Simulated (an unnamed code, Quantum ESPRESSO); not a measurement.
# Complex bands of ZrO2, fluorite type, lattice constant set to 4.767 Å, part 3 of 3

Aim: how fast states decay in the gap of ZrO2, fluorite type, lattice constant set to 4.767 Å.

Quantum ESPRESSO 7.5; plane-wave DFT, LDA, GBRV ultrasoft pseudopotentials; cross-check by the unnamed code with PAW datasets.

So far. Step 2 (SCF with pw.x): The run needed 11 iterations to bring the estimated error under 1e-09 Ry.

## Step 4: Complex band structure, with nz1 = 1

Level of this step: complex band structure by pwcond; plane-wave DFT, LDA, GBRV ultrasoft pseudopotentials (Quantum ESPRESSO).

A sensitivity test on the input.

Input file cbs.w.in:

```
&inputcond
  outdir = './out'
  prefixl = 'scf'
  band_file = 'cbs.w'
  ikind = 0
  ewind = 4.0
  epsproj = 1e-05
  nz1 = 1
  energy0 = 6.9
  denergy = -0.23
/
4
  0.00000000 0.00000000 1.00000000
  0.50000000 0.00000000 1.00000000
  0.50000000 0.50000000 1.00000000
  0.25000000 0.00000000 1.00000000
40
```

Command:

```bash
$ OMP_NUM_THREADS=1 mpirun -n 2 pwcond.x -in cbs.w.in > cbs.w.out
```

Numbers of over 12 decimals in the logs are rounded to 6 here.

The program printed:

```text
[banner, memory and clock lines left out]
Program PWCOND v.7.5 starts
[citation notice left out]

[...]
./out/scf.save/

[...]
negative rho (up, down):  1.323E-01 0.000E+00
     Reading collected, re-writing distributed wavefunctions

===== INPUT FILE containing the left lead =====

     GEOMETRY:

     lattice parameter (alat)  =       6.3698  a.u.
     the volume                =     365.5124 (a.u.)^3
     the cross section         =      40.5750 (a.u.)^2
     l of the unit cell        =       1.4142 (alat)
     number of atoms/cell      =            6
     number of atomic types    =            2

     crystal axes: (cart. coord. in units of alat)
               a(1) = (  1.0000  0.0000  0.0000 )
               a(2) = (  0.0000  1.0000  0.0000 )
               a(3) = (  0.0000  0.0000  1.4142 )

   Cartesian axes

     site n.     atom                  positions (alat units)
          1        Zr     tau(  1)=(  0.0000  0.0000  1.4142  )
          2        O      tau(  2)=(  0.5000  0.0000  0.3536  )
          3        O      tau(  3)=(  0.0000  0.5000  0.3536  )
          4        Zr     tau(  4)=(  0.5000  0.5000  0.7071  )
          5        O      tau(  5)=(  0.5000  0.0000  1.0607  )
          6        O      tau(  6)=(  0.0000  0.5000  1.0607  )

     nr1s                      =           25
     nr2s                      =           25
     nr3s                      =           40
     nr1sx                     =           25
     nr2sx                     =           25
     nr3sx                     =           40
     nr1                       =           30
     nr2                       =           30
     nr3                       =           45
     nr1x                      =           30
     nr2x                      =           30
     nr3x                      =           45

 _______________________________
  Radii of nonlocal spheres:

     type       ibeta     ang. mom.          radius (alat units)
       Zr         1         0                    0.3503
       Zr         2         0                    0.3503
       Zr         3         1                    0.3503
       Zr         4         1                    0.3503
       Zr         5         2                    0.3503
       Zr         6         2                    0.3503
       O          1         0                    0.1967
       O          2         0                    0.1967
       O          3         1                    0.1967
       O          4         1                    0.1967
       O          5         2                    0.1967
----- General information -----

----- Complex band structure calculation -----

     nrx                       =           25
     nry                       =           25
     nz1                       =            1

     energy0               =         6.9E+00
     denergy               =        -2.3E-01
     nenergy               =         40
     ecut2d                =         4.0E+01
     ewind                 =         4.0E+00
     epsproj               =         1.0E-05

     number of k_|| points=    4
                       cryst. coord.
        k(    1) = (   0.0000000   0.0000000), wk =   0.2500000
        k(    2) = (   0.5000000   0.0000000), wk =   0.2500000
        k(    3) = (   0.5000000   0.5000000), wk =   0.2500000
        k(    4) = (   0.2500000   0.0000000), wk =   0.2500000
----- Information about left lead -----

     nocros                   =           18
     noins                    =           70
     norb                     =          106
     norbf                    =          106
     nrz                      =           40

      iorb      type   ibeta   ang. mom.   m       position (alat)
        1        1       1        0        1   taunew(   1)=(  0.0000  0.0000  0.0000)
        2        1       2        0        1   taunew(   2)=(  0.0000  0.0000  0.0000)
[...]
106        1       6        2        5   taunew( 106)=(  0.0000  0.0000  1.4142)
 ngper, shell number =          137          22
 ngper, n2d =          137         115
---  E-Ef =    6.9000000  k =    0.0000000   0.0000000
---  ie =          1  ik =          1
 Nchannels of the left tip =            0
 Right moving states:
   k1(2pi/a)   k2(2pi/a)   E-Ef (eV)
 Left moving states:
   k1(2pi/a)   k2(2pi/a)   E-Ef (eV)

---  E-Ef =    6.6700000  k =    0.0000000   0.0000000
---  ie =          2  ik =          1
 Nchannels of the left tip =            0
 Right moving states:
   k1(2pi/a)   k2(2pi/a)   E-Ef (eV)
 Left moving states:
   k1(2pi/a)   k2(2pi/a)   E-Ef (eV)
[... further energies and points left out ...]
---  E-Ef =   -1.8400000  k =    0.2500000   0.0000000
---  ie =         39  ik =          4
 Nchannels of the left tip =            4
 Right moving states:
   k1(2pi/a)   k2(2pi/a)   E-Ef (eV)
   0.1134785   0.0000000  -1.8400000
   0.2252391   0.0000000  -1.8400000
  -0.2801546  -0.0000000  -1.8400000
  -0.3238769  -0.0000000  -1.8400000
 Left moving states:
   k1(2pi/a)   k2(2pi/a)   E-Ef (eV)
  -0.1134786   0.0000000  -1.8400000
  -0.2252391   0.0000000  -1.8400000
   0.2801546  -0.0000000  -1.8400000
   0.3238768  -0.0000000  -1.8400000

---  E-Ef =   -2.0700000  k =    0.2500000   0.0000000
---  ie =         40  ik =          4
 Nchannels of the left tip =            3
 Right moving states:
   k1(2pi/a)   k2(2pi/a)   E-Ef (eV)
   0.1747688   0.0000000  -2.0700000
  -0.3112970  -0.0000000  -2.0700000
  -0.3555027  -0.0000000  -2.0700000
 Left moving states:
   k1(2pi/a)   k2(2pi/a)   E-Ef (eV)
  -0.1747688   0.0000000  -2.0700000
   0.3112970  -0.0000000  -2.0700000
   0.3555027  -0.0000000  -2.0700000

[...]
```

The changed values were drawn from a wide range, not chosen for quality; the comparison shows what they did here together.

Beside the run it was changed from:

| quantity | this run | unchanged run | difference |
| --- | --- | --- | --- |
| peak of the smallest κ at the zone centre (Å⁻¹) | 0.254 | 0.262 | -0.0080 |
| peak of the smallest κ at (1/2, 0) (Å⁻¹) | 0.447 | 0.45 | -0.0030 |
| peak of the smallest κ at (1/2, 1/2) (Å⁻¹) | 0.521 | 0.527 | -0.0060 |

The physical values in this table move by up to 3.1 %.

## Step 5: The same in the unnamed code

A second code with its own PAW datasets, on the same atoms.

Level of this step: plane-wave DFT, LDA, unnamed-code PAW (unnamed code).

Input file input.yaml:

```yaml
crystal:
  lattice:
    - [3.3707780259, 0.0, 0.0]
    - [0.0, 3.3707780259, 0.0]
    - [0.0, 0.0, 4.767]
  atoms:
    - { symbol: Zr, position: [0.0, 0.0, 0.0] }
    - { symbol: O, position: [0.5, 0.0, 0.25] }
    - { symbol: O, position: [0.0, 0.5, 0.25] }
    - { symbol: Zr, position: [0.5, 0.5, 0.5] }
    - { symbol: O, position: [0.5, 0.0, 0.75] }
    - { symbol: O, position: [0.0, 0.5, 0.75] }
kpoints:
  mp_grid: { grid: [8, 8, 6] }
hamiltonian:
  xc: lda
scf:
  occupations: { method: fixed }
  convergence: { dr2_threshold: 1.0e-09 }
output:
  transmission:
    leads: [[0, 0]]
    kpoints: [[0, 0], [0.5, 0], [0.5, 0.5], [0.25, 0]]
    e_range: [-2.07, 6.9]
    de: 0.23
```

Command:

```bash
$ dft run input.yaml --threads 2 --pin off --max-ram 4096MiB --backend cpu --events-out ev --progress --plain --runs-dir out
```

The program printed:

```text
Engine: dft, aarch64-unknown-linux-gnu
Pseudopotentials: kind: paw
Pseudopotential: Zr, paw, valence charge 12, recommended cutoff 420 eV (normal), Zr.paw
Pseudopotential: O, paw, valence charge 6, recommended cutoff 420 eV (normal), O.paw
Functional definition: SPW92
  exchange = slater_x
  correlation = pw_c
Crystal: 6 atoms, lattice volume = 54.163 Å³
Basis set: ecut = 420 eV, 1055 PW (Γ)
Bands: 30, of which v1, the nominal top of the filled ones, is band 24 counted from 1 (23 counted from 0)
Symmetry: 32 space group operations
Space group: Fm-3m (ITA 225), of the structure as read, at distance tolerance 3.8e-5 Å
k-points: 60 of 384
Non-local potential: Zr, projectors of the file, l = 0: 3, l = 1: 2, l = 2: 2, l = 3: 2
Non-local potential: O, projectors of the file, l = 0: 2, l = 1: 2, l = 2: 1
PAW form: soft (Blöchl's): semilocal exchange-correlation on the pseudo side does not see the compensation charge
PAW frozen core: Zr, regenerated for the run's functional, and the local potential with it (the file was generated under x = pbe(κ = 0.804, μ = 0.219515), c = pbe(β = 0.066725))
PAW frozen core: O, regenerated for the run's functional, and the local potential with it (the file was generated under x = pbe(κ = 0.804, μ = 0.219515), c = pbe(β = 0.066725))
PAW one-centre angular grid: Zr, 590 points (default); XC on 64 Gauss nodes
PAW one-centre angular grid: O, 110 points (default); XC on 64 Gauss nodes
Initial density: superposition of atomic densities (neutral atoms: chi_scale 0, normalization atom), corrected by the library's trained network
Initial wavefunctions: pseudopotential atomic-orbital guess
Functional: x = slater, c = lda
SCF iter   1: F=—  HF=-10385.617046 eV  |F-HF|=—  |Δ(HF+E_count)|=         —  Δρ=1.79e-2  dr2=1.36e-1  ethr=1.77e-3  ⟨swp⟩=4.3  Hψ=6755  notcnv=0  defer=159
preconditioner: auto → Resta (q_TF=auto, 2.674 Å⁻¹)  ε∞=4.6  [insulator: Δε(μ)=3.508 eV  Ē_g=17.723 eV  n_scr=20 (ndim 8)  ℏωp=33.5 eV  f_vac=0.009  ε∞_Penn≈4.6]
SCF iter   2: F=—  HF=-10385.580869 eV  |F-HF|=—  |Δ(HF+E_count)|=   3.62e-2  Δρ=4.36e-3  dr2=3.44e-3  ethr=2.84e-4  ⟨swp⟩=2.0  Hψ=3040  notcnv=0  defer=229
SCF iter   3: F=—  HF=-10385.580154 eV  |F-HF|=—  |Δ(HF+E_count)|=   7.15e-4  Δρ=2.31e-3  dr2=1.25e-3  ethr=7.17e-6  ⟨swp⟩=2.1  Hψ=2517  notcnv=0  defer=238
SCF iter   4: F=—  HF=-10385.579853 eV  |F-HF|=—  |Δ(HF+E_count)|=   3.01e-4  Δρ=1.58e-4  dr2=1.12e-5  ethr=2.60e-6  ⟨swp⟩=2.6  Hψ=2909  notcnv=0  defer=238
SCF iter   5: F=—  HF=-10385.579853 eV  |F-HF|=—  |Δ(HF+E_count)|=   1.71e-7  Δρ=3.02e-5  dr2=4.91e-7  ethr=2.33e-8  ⟨swp⟩=1.6  Hψ=2214  notcnv=0  defer=120
SCF iter   6: F=—  HF=-10385.579853 eV  |F-HF|=—  |Δ(HF+E_count)|=   8.95e-8  Δρ=5.88e-6  dr2=1.03e-8  ethr=1.02e-9  ⟨swp⟩=1.9  Hψ=2408  notcnv=0  defer=120
SCF iter   7: F=-10385.579853 eV  HF=-10385.579853 eV  |F-HF|=6.91e-11  |Δ(HF+E_count)|=   4.07e-9  Δρ=7.48e-7  dr2=1.23e-10  ethr=2.08e-12  ⟨swp⟩=9.0  Hψ=6038  notcnv=0
SCF 1 converged in 7 iterations: F = -10385.579853 eV  dr2 = 1.23e-10
  greatest PAW one-centre occupation: 0.997 electrons in one spin orbital (limit 2), on the Zr atom at site 3 (counted from 0), in its partial waves of l = 0
transmission: 12 of 48 steps passed
transmission: 24 of 48 steps passed
transmission: 36 of 48 steps passed
transmission: 48 of 48 steps passed
SCF converged after 7 iterations
Free energy (F): -10385.579853 eV
Harris-Foulkes:  -10385.579853 eV  (|F-HF|=6.91e-11)
Internal energy: -10385.579853 eV  (E = F + TS)
E sigma→0 (E₀):  -10385.579853 eV
Fermi energy:    15.286288 eV
--- Per-component energies (eV) ---
  E_band       = 28.843569
  E_kinetic    = 1412.514399
  E_local      = -1982.246837  (includes V_loc(G=0)·N_el)
  E_nonlocal   = 360.410941
  E_hartree    = 664.183756
  E_xc         = -626.969226
  E_vxc        = -775.054634  (∫ρ·V_xc dr)
  E_paw        = -6288.470076  (= ΣΔE_a)
  E_vpaw       = -315.158332  (= ΣTr[D̂ρ^β])
  E_aug_tail   = 0.010535  (compensation charges beyond the density's cutoff)
  E_ewald      = -3926.141833
  E_core_change = 1.128488  (= ΣΔE_core)
  E_smearing   = -0.000000  (= −TS)
  E_closure    = -0.000000  (closes the sum)
  Σ components = -10385.579853   (vs F -10385.579853, Δ=0.00e0)
--- Band table (eV; the first three rows and the last of 60) ---
  k-point 0: bands = [... 20 lower, 14.6669, 14.6669, 14.6669, 15.2863, 19.0217, 19.0217, 19.6648, 21.0231, ... 2 higher]
  k-point 1: bands = [... 20 lower, 13.9061, 14.6727, 14.7118, 14.7118, 19.1272, 19.4393, 19.8102, 20.8471, ... 2 higher]
  k-point 2: bands = [... 20 lower, 14.4442, 14.4442, 14.7901, 14.7901, 19.4306, 20.0713, 20.1402, 20.4090, ... 2 higher]
  k-point 59: bands = [... 20 lower, 13.6292, 13.6292, 15.0177, 15.0177, 20.5244, 20.5244, 20.8056, 20.8056, ... 2 higher]
--- Transmission ---
  basis      : 97 plane waves across, 12 finite elements along
  points     : 4, as listed
  energies   : 40 from -2.070000 to 6.900000 eV about the Fermi level, 0.230000 eV apart; the leads are filled to 1.867683 eV, and channels, transmission and decay are at 1.840000 eV
  crystal 0  : O4Zr2, at the sites [0, 0], period 4.7670 Å: whole cells are its period
    offset         : up to 0.0000 Å between an atom of the period and one for which it stands
    channels       : 0.000000e0 a spin
    conductance    : none, the energies end too early or step too widely for 300 K: set another output.transmission.e_range or a lower de, or, where they end at an eighth of basis.ecutwfc, a higher one
    slowest decay  : 0.2622 /Å at (0.0000, 0.0000)
```

Elapsed: 35 s, on 2 threads; peak memory 0.37 GiB.

This step gave:

* free energy: -10385.5799 eV
* gap by band count: 3.735 eV
* symmetry operations: 32
* slowest decay at the grid energy nearest mid-gap: 0.2622 Å⁻¹
* peak of the smallest κ at the zone centre: 0.2622 Å⁻¹
* peak of the smallest κ at (1/2, 0): 0.4501 Å⁻¹
* peak of the smallest κ at (1/2, 1/2): 0.5275 Å⁻¹
* peak of the smallest κ at (1/4, 0): 0.3244 Å⁻¹
* valence top, on the run's zero: 15.29 eV

K across = (0, 0) in the cell's reciprocal vectors; values within 0.0025 1/Å of each other count once, columns are sorted by size at each energy, a dash where no further value was kept. Im kz of the slowest decaying states against energy, zero at the highest filled level of the SCF mesh:

| energy (eV) | decay 1 (Å⁻¹) | decay 2 (Å⁻¹) | decay 3 (Å⁻¹) |
| --- | --- | --- | --- |
| -2.07 | 0.127 | 0.787 | 0.991 |
| -1.61 | 0.694 | 0.968 | 1.21 |
| -1.15 | 0.559 | 0.944 | 1.17 |
| -0.69 | 0.246 | 0.917 | 1.14 |
| -0.46 | 0.0923 | 0.120 | 0.903 |
| 0.00 | 0.0116 | 0.173 | 0.407 |
| 0.46 | 0.177 | 0.216 | 0.508 |
| 0.92 | 0.241 | 0.571 | 0.803 |
| 1.38 | 0.257 | 0.285 | 0.614 |
| 1.84 | 0.262 | 0.317 | 0.645 |
| 2.30 | 0.256 | 0.341 | 0.664 |
| 2.53 | 0.248 | 0.350 | 0.635 |
| 2.99 | 0.217 | 0.364 | 0.564 |
| 3.45 | 0.150 | 0.355 | 0.373 |
| 3.91 | 0.357 | 0.377 | 0.676 |
| 4.37 | 0.0493 | 0.376 | 0.622 |
| 4.83 | 0.370 | 0.568 | 0.699 |
| 5.29 | 0.203 | 0.359 | 0.518 |
| 5.52 | 0.270 | 0.351 | 0.494 |
| 5.98 | 0.244 | 0.330 | 0.347 |
| 6.44 | 0.300 | 0.390 | 0.394 |
| 6.90 | 0.258 | 0.334 | 0.414 |

K across = (0, 0) in the cell's reciprocal vectors. Table of Re kz of states that move upwards by energy, zero at the highest filled level of the SCF mesh:

| energy (eV) | channel 1 (Å⁻¹) | channel 2 (Å⁻¹) | channel 3 (Å⁻¹) | channel 4 (Å⁻¹) |
| --- | --- | --- | --- | --- |
| -2.07 | -0.445 | -0.323 | - | - |
| -1.38 | -0.347 | -0.219 | 0.232 | 0.232 |
| -0.69 | -0.234 | -0.0619 | 0.522 | 0.522 |
| -0.23 | -0.130 | - | - | - |
| 0.00 | - | - | - | - |
| 0.46 | - | - | - | - |
| 1.15 | - | - | - | - |
| 1.84 | - | - | - | - |
| 2.53 | - | - | - | - |
| 2.99 | - | - | - | - |
| 3.68 | - | - | - | - |
| 4.37 | 0.290 | 0.555 | - | - |
| 5.06 | -0.466 | - | - | - |
| 5.52 | -0.245 | - | - | - |
| 6.21 | - | - | - | - |
| 6.90 | - | - | - | - |

K across = (1/2, 0) in the cell's reciprocal vectors; values within 0.0025 1/Å of each other count once, columns are sorted by size at each energy, a dash where no further value was kept. Table of Im kz of the slowest decaying states by energy, zero at the highest filled level of the SCF mesh:

| energy (eV) | decay 1 (Å⁻¹) | decay 2 (Å⁻¹) | decay 3 (Å⁻¹) |
| --- | --- | --- | --- |
| -2.07 | 0.123 | 0.256 | 1.08 |
| -1.61 | 0.148 | 0.415 | 1.06 |
| -1.15 | 0.278 | 0.503 | 1.03 |
| -0.69 | 0.346 | 0.563 | 1.01 |
| -0.46 | 0.0950 | 0.371 | 0.585 |
| 0.00 | 0.291 | 0.407 | 0.619 |
| 0.46 | 0.383 | 0.431 | 0.640 |
| 0.92 | 0.445 | 0.651 | 0.920 |
| 1.38 | 0.450 | 0.489 | 0.653 |
| 1.84 | 0.448 | 0.520 | 0.648 |
| 2.30 | 0.437 | 0.537 | 0.639 |
| 2.53 | 0.428 | 0.537 | 0.636 |
| 2.99 | 0.403 | 0.517 | 0.636 |
| 3.45 | 0.365 | 0.464 | 0.645 |
| 3.91 | 0.307 | 0.360 | 0.656 |
| 4.37 | 0.205 | 0.610 | 0.668 |
| 4.83 | 0.403 | 0.681 | - |
| 5.29 | 0.467 | 0.694 | - |
| 5.52 | 0.474 | 0.702 | - |
| 5.98 | 0.208 | 0.465 | 0.718 |
| 6.44 | 0.320 | 0.434 | 0.736 |
| 6.90 | 0.382 | 0.385 | 0.756 |

K across = (1/2, 1/2) in the cell's reciprocal vectors; values within 0.0025 1/Å of each other count once, columns are sorted by size at each energy, a dash where no further value was kept. Im kz of the slowest decaying states against energy, zero at the highest filled level of the SCF mesh:

| energy (eV) | decay 1 (Å⁻¹) | decay 2 (Å⁻¹) | decay 3 (Å⁻¹) |
| --- | --- | --- | --- |
| -2.07 | 0.381 | 0.470 | - |
| -1.61 | 0.191 | 0.278 | 0.427 |
| -1.15 | 0.418 | 0.459 | 1.49 |
| -0.69 | 0.385 | 0.487 | 0.565 |
| -0.46 | 0.295 | 0.497 | 0.605 |
| 0.00 | 0.0207 | 0.513 | 0.669 |
| 0.46 | 0.485 | 0.523 | 0.718 |
| 0.92 | 0.527 | 0.619 | 0.758 |
| 1.38 | 0.526 | 0.700 | 0.791 |
| 1.84 | 0.518 | 0.756 | 0.817 |
| 2.30 | 0.502 | 0.794 | 0.840 |
| 2.53 | 0.490 | 0.809 | 0.849 |
| 2.99 | 0.456 | 0.832 | 0.866 |
| 3.45 | 0.403 | 0.847 | 0.880 |
| 3.91 | 0.311 | 0.855 | 0.884 |
| 4.37 | 0.0442 | 0.803 | 0.858 |
| 4.83 | 0.711 | 0.855 | 0.905 |
| 5.29 | 0.0658 | 0.589 | 0.846 |
| 5.52 | 0.493 | 0.840 | 0.910 |
| 5.98 | 0.395 | 0.823 | 0.911 |
| 6.44 | 0.514 | 0.800 | 0.860 |
| 6.90 | 0.574 | 0.769 | 0.774 |

K across = (1/4, 0) in the cell's reciprocal vectors; values within 0.0025 1/Å of each other count once, columns are sorted by size at each energy, a dash where no further value was kept. The Im kz of the slowest decaying states by energy, zero at the highest filled level of the SCF mesh:

| energy (eV) | decay 1 (Å⁻¹) | decay 2 (Å⁻¹) | decay 3 (Å⁻¹) |
| --- | --- | --- | --- |
| -2.07 | 0.252 | 0.283 | 0.620 |
| -1.84 | 0.597 | 1.50 | - |
| -1.61 | 0.00757 | 0.558 | 1.48 |
| -1.38 | 0.353 | 0.573 | 1.46 |
| -1.15 | 0.118 | 0.287 | 0.650 |
| -0.92 | 0.235 | 0.415 | 0.687 |
| -0.69 | 0.301 | 0.481 | 0.713 |
| -0.46 | 0.347 | 0.525 | 0.733 |
| -0.23 | 0.127 | 0.130 | 0.382 |
| 0.00 | 0.176 | 0.191 | 0.411 |
| 0.46 | 0.239 | 0.266 | 0.452 |
| 0.69 | 0.260 | 0.293 | 0.467 |
| 0.92 | 0.278 | 0.315 | 0.479 |
| 1.15 | 0.292 | 0.334 | 0.488 |
| 1.38 | 0.304 | 0.349 | 0.495 |
| 1.61 | 0.313 | 0.362 | 0.499 |
| 1.84 | 0.319 | 0.373 | 0.502 |
| 2.07 | 0.323 | 0.382 | 0.502 |
| 2.30 | 0.324 | 0.388 | 0.500 |
| 2.53 | 0.323 | 0.393 | 0.496 |
| 2.76 | 0.319 | 0.395 | 0.489 |
| 2.99 | 0.311 | 0.396 | 0.480 |
| 3.22 | 0.299 | 0.393 | 0.468 |
| 3.45 | 0.281 | 0.388 | 0.452 |
| 3.68 | 0.254 | 0.378 | 0.430 |
| 3.91 | 0.214 | 0.362 | 0.402 |
| 4.14 | 0.146 | 0.337 | 0.364 |
| 4.37 | 0.291 | 0.306 | 0.569 |
| 4.83 | 0.522 | 0.711 | 0.759 |
| 5.06 | 0.411 | 0.524 | 0.693 |
| 5.29 | 0.207 | 0.546 | 0.672 |
| 5.52 | 0.277 | 0.570 | 0.646 |
| 5.75 | 0.313 | 0.592 | 0.614 |
| 5.98 | 0.185 | 0.331 | 0.577 |
| 6.21 | 0.251 | 0.339 | 0.538 |
| 6.44 | 0.295 | 0.339 | 0.503 |
| 6.67 | 0.328 | 0.331 | 0.470 |
| 6.90 | 0.315 | 0.352 | 0.439 |

## Step 6: Worked from the printed numbers

T falls as exp(−2κd). With κ = 0.262 1/Å, 10 Å of barrier pass exp(−2 × 0.262 × 10) = 0.0053 of that channel, interfaces aside.

## Step 7: What came out

| Quantity | Value |
| --- | --- |
| gap on the SCF mesh | 3.74 eV |
| smallest κ at mid-gap among the four k points, at the zone centre | 0.262 Å⁻¹ |
| peak of the smallest κ in the stop band at the zone centre | 0.262 Å⁻¹ |
| peak of the smallest κ in the stop band at (1/2, 0) | 0.450 Å⁻¹ |
| peak of the smallest κ in the stop band at (1/2, 1/2) | 0.527 Å⁻¹ |
| peak of the smallest κ in the stop band at (1/4, 0) | 0.325 Å⁻¹ |
| energy of the peak at the zone centre, over the highest filled level | 1.84 eV |
| peak at the zone centre by the unnamed code | 0.262 Å⁻¹ |

In words: With a gap of 3.74 eV on the mesh, the smallest κ at mid-gap among the four k points, at the zone centre is 0.262 Å⁻¹ (LDA, GBRV ultrasoft). For a barrier with the Fermi level at mid-gap the slowest state found, at the zone centre, loses a factor of ten in probability every 4.4 Å or so. Stop bands away from the zone centre are mostly wider than the gap, so their peaks can lie above the conduction bottom. At the zone centre pwcond's peak is 0.262 and the unnamed code's 0.262 1/Å, 0 % apart. The cell is the a/√2 one, turned by 45°, with two primitive cells, so X along [001] folds onto kz = 0. A semilocal gap is too small, often by a third to a half and by more in narrow-gap crystals, so real barriers decay faster. Spin-orbit coupling is left out; depending on the atoms that carry the levels of interest, it can split and shift them by tens to hundreds of meV.

[Logs are printed without paths, hosts, clocks, repeated set-up lines and the standing remarks that a program may print on its own settings, such as how far it seeks lower states.]

[Hosts, paths, dates, database ids (printed as entryN), source tags and the programs' standing remarks are cut or masked in the printed files.]

[Maps of the electrostatic potential energy from the unnamed code leave out the sawtooth potential of an applied field or a dipole correction, so their vacuum need not be flat; planar profiles and work functions include it.]
